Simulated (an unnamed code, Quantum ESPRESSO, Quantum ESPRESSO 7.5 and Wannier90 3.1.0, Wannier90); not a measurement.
**Ballistic channels from Wannier functions: zigzag Pt chain, bond 2.40 Å, width 1.6 Å**

How many channels does the wire offer, and does a small Wannier basis get them right? The wire: zigzag Pt chain, bond 2.40 Å, width 1.6 Å.

Method: plane-wave DFT, LDA, GBRV ultrasoft pseudopotentials (cross-check by the unnamed code with PAW datasets), in Quantum ESPRESSO 7.5 and Wannier90 3.1.0.

Report form: the programs' logs are mostly left out.

**1. The structure**

The cell holds 2 atoms: 2 Pt. Cell: a = 9.000 Å, b = 8.000 Å, c = 3.578 Å, α = 90.0°, β = 90.0°, γ = 90.0°. Vacuum lies along a and b. The structure's axis is c.

Coordinates:

```cif
data_structure
_symmetry_space_group_name_H-M 'P 1'
_symmetry_Int_Tables_number 1
_cell_length_a 9.0000
_cell_length_b 8.0000
_cell_length_c 3.5777
_cell_angle_alpha 90.000
_cell_angle_beta 90.000
_cell_angle_gamma 90.000
_cell_volume 257.60
loop_
_atom_site_label
_atom_site_type_symbol
_atom_site_fract_x
_atom_site_fract_y
_atom_site_fract_z
_atom_site_occupancy
Pt1 Pt 0.91111 0.00000 0.00000 1
Pt2 Pt 0.08889 0.00000 0.50000 1
```

**2. Ground state**

Contents of scf.in:

```
&control
  prefix = 'scf'
  outdir = './out'
  pseudo_dir = './pseudo'
  calculation = 'scf'
  tprnfor = .true.
/
&system
  ibrav = 0
  nat = 2
  ntyp = 1
  ecutwfc = 34
  ecutrho = 170
  occupations = 'smearing'
  smearing = 'mv'
  degauss = 0.005
/
&electrons
  conv_thr = 1e-07
  mixing_beta = 0.4
  electron_maxstep = 120
  mixing_mode = 'local-TF'
/
ATOMIC_SPECIES
  Pt  195.0840  pt_lda_v1.4.uspp.F.UPF
CELL_PARAMETERS angstrom
  9.00000000000000 0.00000000000000 0.00000000000000
  0.00000000000000 8.00000000000000 0.00000000000000
  0.00000000000000 0.00000000000000 3.57770876399966
ATOMIC_POSITIONS crystal
  Pt  -0.088888888900 0.000000000000 0.000000000000
  Pt  0.088888888900 0.000000000000 0.500000000000
K_POINTS automatic
  1 1 20 0 0 0
```

Started as:

```sh
$ OMP_NUM_THREADS=1 mpirun -n 2 pw.x -nk 1 -in scf.in > scf.out
```

Hardware: 2 MPI ranks of Arm Neoverse V2, shared host.

Numbers from this step:

```
free energy  : -5729.2703 eV
Fermi energy : -2.402 eV
```

The run needed 13 iterations to bring the estimated error under 1e-07 Ry; the largest force on any atom, held or free, is 1.19 eV/Å.

**3. Full uniform mesh without symmetry**

Wannier90 needs the states on a whole uniform mesh, listed point by point, without symmetry.

Contents of nscf.in:

```
&control
  prefix = 'nscf'
  outdir = './out'
  pseudo_dir = './pseudo'
  calculation = 'nscf'
/
&system
  ibrav = 0
  nat = 2
  ntyp = 1
  ecutwfc = 34
  ecutrho = 170
  occupations = 'smearing'
  smearing = 'mv'
  degauss = 0.005
  nosym = .true.
  noinv = .true.
  nbnd = 40
/
&electrons
  conv_thr = 1e-09
  mixing_beta = 0.4
  electron_maxstep = 120
  mixing_mode = 'local-TF'
  diago_full_acc = .true.
/
ATOMIC_SPECIES
  Pt  195.0840  pt_lda_v1.4.uspp.F.UPF
CELL_PARAMETERS angstrom
  9.00000000000000 0.00000000000000 0.00000000000000
  0.00000000000000 8.00000000000000 0.00000000000000
  0.00000000000000 0.00000000000000 3.57770876399966
ATOMIC_POSITIONS crystal
  Pt  -0.088888888900 0.000000000000 0.000000000000
  Pt  0.088888888900 0.000000000000 0.500000000000
K_POINTS crystal
10
  0.0000000000 0.0000000000 0.0000000000 0.1
  0.0000000000 0.0000000000 0.1000000000 0.1
  0.0000000000 0.0000000000 0.2000000000 0.1
  0.0000000000 0.0000000000 0.3000000000 0.1
  0.0000000000 0.0000000000 0.4000000000 0.1
  0.0000000000 0.0000000000 0.5000000000 0.1
  0.0000000000 0.0000000000 0.6000000000 0.1
  0.0000000000 0.0000000000 0.7000000000 0.1
  0.0000000000 0.0000000000 0.8000000000 0.1
  0.0000000000 0.0000000000 0.9000000000 0.1
```

Started as:

```sh
$ cp -r out/scf.save out/nscf.save
$ cp out/scf.xml out/nscf.xml
$ OMP_NUM_THREADS=1 mpirun -n 2 pw.x -nk 1 -in nscf.in > nscf.out
```

Numbers from this step:

| Item | Value |
| --- | --- |
| Fermi energy | -2.401 eV |

**4. Neighbour list from wannier90 -pp**

The .win file sets projections and windows: states in the frozen window are kept exactly, the outer window gives room to disentangle.

Contents of wan.win:

```
num_wann = 18
num_bands = 40
num_iter = 200
num_print_cycles = 20
conv_tol = 1e-8
conv_window = 5
guiding_centres = true
dis_num_iter = 1500
dis_conv_tol = 1e-8
dis_win_min = -13.4018
dis_win_max = 6.5982
dis_froz_max = -0.9018
search_shells = 120
fermi_energy = -2.4018

transport = true
transport_mode = bulk
one_dim_axis = z
dist_cutoff = 17.79
dist_cutoff_mode = one_dim
tran_win_min = -4.0
tran_win_max = 2.0
tran_energy_step = 0.02

bands_plot = true
bands_num_points = 96
begin kpoint_path
G 0.0 0.0 0.0 Z 0.0 0.0 0.5
end kpoint_path

begin projections
Pt:s;p;d
end projections

begin unit_cell_cart
ang
  9.0000000000 0.0000000000 0.0000000000
  0.0000000000 8.0000000000 0.0000000000
  0.0000000000 0.0000000000 3.5777087640
end unit_cell_cart

begin atoms_frac
  Pt -0.0888888889 0.0000000000 0.0000000000
  Pt 0.0888888889 0.0000000000 0.5000000000
end atoms_frac

mp_grid = 1 1 10
begin kpoints
  0.0 0.0 0.0000000000
  0.0 0.0 0.1000000000
  0.0 0.0 0.2000000000
  0.0 0.0 0.3000000000
  0.0 0.0 0.4000000000
  0.0 0.0 0.5000000000
  0.0 0.0 0.6000000000
  0.0 0.0 0.7000000000
  0.0 0.0 0.8000000000
  0.0 0.0 0.9000000000
end kpoints
```

Started as:

```sh
$ OMP_NUM_THREADS=1 wannier90.x -pp wan > wan.pp.log
```

**5. Overlaps and projections**

pw2wannier90.x computes the overlaps between neighbouring k-points and the projections.

Contents of wan.p2w.in:

```
&inputpp
  prefix = 'nscf'
  outdir = './out'
  seedname = 'wan'
  write_mmn = .true.
  write_amn = .true.
  write_unk = .false.
/
```

Started as:

```sh
$ OMP_NUM_THREADS=1 mpirun -n 2 pw2wannier90.x -in wan.p2w.in > wan.p2w.out
```

**6. Localisation, bands and conductance**

After disentangling and localising, transport_mode = bulk builds principal layers from hoppings within dist_cutoff and counts open channels.

wan.win is that of step 4.

Started as:

```sh
$ OMP_NUM_THREADS=1 wannier90.x wan > wan.run.log
```

This step gave:

```
lead channels at the Fermi level, one spin                                        : 2.001
total spread                                                                      : 48.61 Å²
gauge-invariant spread                                                            : 34.20 Å²
largest misfit to plane-wave levels between mesh points, inside the frozen window : 0.01731 eV
```

Per spin. Table of quantum conductance of the perfect wire, open channels by energy, zero at the Fermi level:

```tsv
energy (eV)	quantum conductance of the perfect wire, open channels
-4.000	3
-3.800	3.00
-3.600	1
-3.400	1
-3.200	1
-3.000	1
-2.800	1
-2.600	3
-2.400	3
-2.200	3
-2.000	1.000
-1.800	1
-1.600	1
-1.400	1
-1.200	2
-1.020	3.0e-6
-0.800	2.00
-0.600	3.00
-0.400	3
-0.200	2.99
0.000	2.00
0.200	2
0.400	2
0.600	1.00
0.800	1
1.000	2.00
1.200	2.00
1.400	2
1.600	2
1.800	2
2.000	2
```

Wannier functions:

```tsv
no.	x (Å)	y (Å)	z (Å)	spread (Å²)
1	-1.765	0.217	0.01511	3.519
2	-0.6914	0.266	1.624	4.853
3	-2.922	-0.1136	1.089	6.515
4	-1.282	-0.5987	-0.002004	3.885
5	-0.7632	0.0194	-0.005953	1.085
6	-0.8353	0.003033	-0.01867	1.17
7	-0.8046	-0.008945	0.003235	0.9029
8	-0.8057	0.03988	-6.44e-4	0.9077
9	-0.7583	0.001384	-1.34e-4	0.8986
10	1.86	0.1294	1.812	3.794
11	2.073	-0.1622	3.576	5.276
12	0.05318	0.6234	2.679	6.947
13	1.261	-0.5974	1.788	3.883
14	0.7928	0.02442	1.779	1.116
15	0.8114	0.003983	1.766	1.138
16	0.8045	-0.001945	1.791	0.9016
17	0.8103	0.05577	1.787	0.9191
18	0.7628	-0.0105	1.789	0.9025
```

The electronic bands at the labelled points (eV, zero at the Fermi level; # counts the bands kept):

```tsv
point	#7	#8	#9	#10	#11	#12	#13	#14
Γ	-0.69	-0.07	-0.03	0.00	0.57	0.82	3.13	4.17
halfway	-0.62	-0.25	-0.18	-0.09	0.01	1.74	4.31	4.92
Z	-0.56	-0.56	-0.01	-0.01	1.08	1.08	4.35	4.35
```

Bands and channels are those of the Wannier model: bands that were not projected, and all outside the frozen window, are missing or only approximate.

At least 2 of the functions sit far from every atom, off the bonds: the outer window has let in states of the vacuum, so the basis is not the atomic one that was projected.

**7. Neighbour list from wannier90 -pp, with dis_froz_max − E_F = -2.0**

How much does a setting matter? One run is repeated with a change.

wan_w.win, as its differences from the input of step 6:

```diff
@@ -11,3 +11,3 @@
 dis_win_max = 6.5982
-dis_froz_max = -0.9018
+dis_froz_max = -4.4018
 search_shells = 120
```

Started as:

```sh
$ OMP_NUM_THREADS=1 wannier90.x -pp wan_w > wan_w.pp.log
```

**8. Overlaps and projections**

The follow-up step for that run.

Contents of wan_w.p2w.in:

```
&inputpp
  prefix = 'nscf'
  outdir = './out'
  seedname = 'wan_w'
  write_mmn = .true.
  write_amn = .true.
  write_unk = .false.
/
```

Started as:

```sh
$ OMP_NUM_THREADS=1 mpirun -n 2 pw2wannier90.x -in wan_w.p2w.in > wan_w.p2w.out
```

**9. Wannier functions and transport, with dis_froz_max − E_F = -2.0**

A sensitivity test on the input.

wan_w.win, as its differences from the input of step 6:

```diff
@@ -11,3 +11,3 @@
 dis_win_max = 6.5982
-dis_froz_max = -0.9018
+dis_froz_max = -4.4018
 search_shells = 120
```

Started as:

```sh
$ OMP_NUM_THREADS=1 wannier90.x wan_w > wan_w.run.log
```

The changed values were drawn from a wide range, not chosen for quality; the comparison shows what they did here together.

The total spread is 47.5 against 48.6 Å². Between −2 and 1.5 eV the channel count differs from the first run's at 10 % of the energies, and at the Fermi level it is 2 against 2. The frozen window now ends below the Fermi level, so the states there are no longer held.

**10. Cross-check with the unnamed code**

As a check, the same structure is run in the unnamed code.

Level of this step: plane-wave DFT, LDA, unnamed-code PAW (unnamed code).

System of this step: zigzag Pt chain, bond 2.40 Å, width 1.6 Å, 2 periods. The cell holds 4 atoms: 4 Pt. Cell: a = 9.000 Å, b = 8.000 Å, c = 7.155 Å, α = 90.0°, β = 90.0°, γ = 90.0°. Vacuum lies along a and b. The structure's axis is c.

Contents of input.yaml:

```yaml
crystal:
  lattice:
    - [9.0, 0.0, 0.0]
    - [0.0, 8.0, 0.0]
    - [0.0, 0.0, 7.155417528]
  atoms:
    - { symbol: Pt, position: [-0.0888888889, 0.0, 0.0] }
    - { symbol: Pt, position: [0.0888888889, 0.0, 0.25] }
    - { symbol: Pt, position: [-0.0888888889, 0.0, 0.5] }
    - { symbol: Pt, position: [0.0888888889, 0.0, 0.75] }
kpoints:
  mp_grid: { grid: [1, 1, 10] }
hamiltonian:
  xc: lda
scf:
  occupations: { method: fermi_dirac, width: 0.05 }
  convergence: { dr2_threshold: 1.0e-08 }
output:
  transmission:
    leads: [[0, 0]]
    e_range: [-4.0, 2.0]
    de: 0.05
    kmesh: [1, 1]
    reduced_basis: true
```

Started as:

```sh
$ dft run input.yaml --threads 2 --pin off --max-ram 4096MiB --backend cpu --events-out ev --progress --plain --runs-dir out
```

The job ended after 63 s (2 threads; peak memory 0.67 GiB; 2.1 min of CPU time).

Read from the output:

```
free energy                                : -48966.2532 eV
energy at zero smearing                    : -48966.1594 eV
smearing term TS                           : 0.1875 eV
Fermi energy                               : -2.245 eV
symmetry operations                        : 16
lead channels at the Fermi level, one spin : 2
```

Per spin. Table of open channels by energy, zero at the Fermi level:

energy (eV), open channels and a bar:
```
   -4.000       3.00 ##############################
   -3.800       3.00 ##############################
   -3.600       1.00 ##########
   -3.400       1.00 ##########
   -3.200       1.00 ##########
   -3.000       1.00 ##########
   -2.800       3.00 ##############################
   -2.600       3.00 ##############################
   -2.400       3.00 ##############################
   -2.200       2.00 ####################
   -2.000       1.00 ##########
   -1.800       1.00 ##########
   -1.600       1.00 ##########
   -1.400       2.00 ####################
   -1.200       0.00 
   -1.000       0.00 
   -0.800       2.00 ####################
   -0.600       3.00 ##############################
   -0.400       3.00 ##############################
   -0.200       3.00 ##############################
    0.000       2.00 ####################
    0.200       2.00 ####################
    0.400       2.00 ####################
    0.600       1.00 ##########
    0.800       2.00 ####################
    1.000       2.00 ####################
    1.200       2.00 ####################
    1.400       2.00 ####################
    1.600       2.00 ####################
    1.800       2.00 ####################
    2.000       2.00 ####################
```

**11. A check by hand**

2 channels × 77.48 µS = 155 µS, a two-terminal resistance of 12.906/2 = 6.45 kΩ whatever the wire's length, as long as nothing scatters.

**12. Results**

| Item | Value |
| --- | --- |
| open channels at the Fermi level, per spin | 2 |
| total spread | 48.6 Å² |
| gauge-invariant spread | 34.2 Å² |
| largest band misfit in the frozen window | 0.0173 eV |
| channels at the Fermi level by the unnamed code | 2 |

**Reading.** The wire offers 2 channels per spin at the Fermi level. Between -4 and 1.5 eV the channel count from Wannier functions equals that from the unnamed code's layer matching at 82 % of the energies; outside the frozen window the Wannier bands are not held to the plane-wave ones. A band edge of the lead lies within 0.06 eV of the Fermi level, so the channel count there hangs on small shifts and on temperature. Each plane-wave level in the frozen window has a Wannier level within 0.02 eV; this test doesn't see extra bands that a model may add. At least one function lies in the vacuum, so the spreads don't describe atomic orbitals, though the frozen bands are still reproduced. The wire is perfect, so the conductance only counts bands: each channel, with its partner of the other spin, carries G₀ = 2e²/h. It was run without spin polarisation, which was not tested. It is as built, with forces up to 1.2 eV/Å; relaxing the bonds would move the band edges. Spin-orbit coupling is left out; depending on the atoms that carry the levels of interest, it can split and shift them by tenths of an eV to an eV or more.

[Logs are printed without paths, hosts, clocks, repeated set-up lines and the standing remarks that a program may print on its own settings, such as how far it seeks lower states.]

[Hosts, paths, dates, database ids (printed as entryN), source tags and the programs' standing remarks are cut or masked in the printed files.]

[Maps of the electrostatic potential energy from the unnamed code leave out the sawtooth potential of an applied field or a dipole correction, so their vacuum need not be flat; planar profiles and work functions include it.]
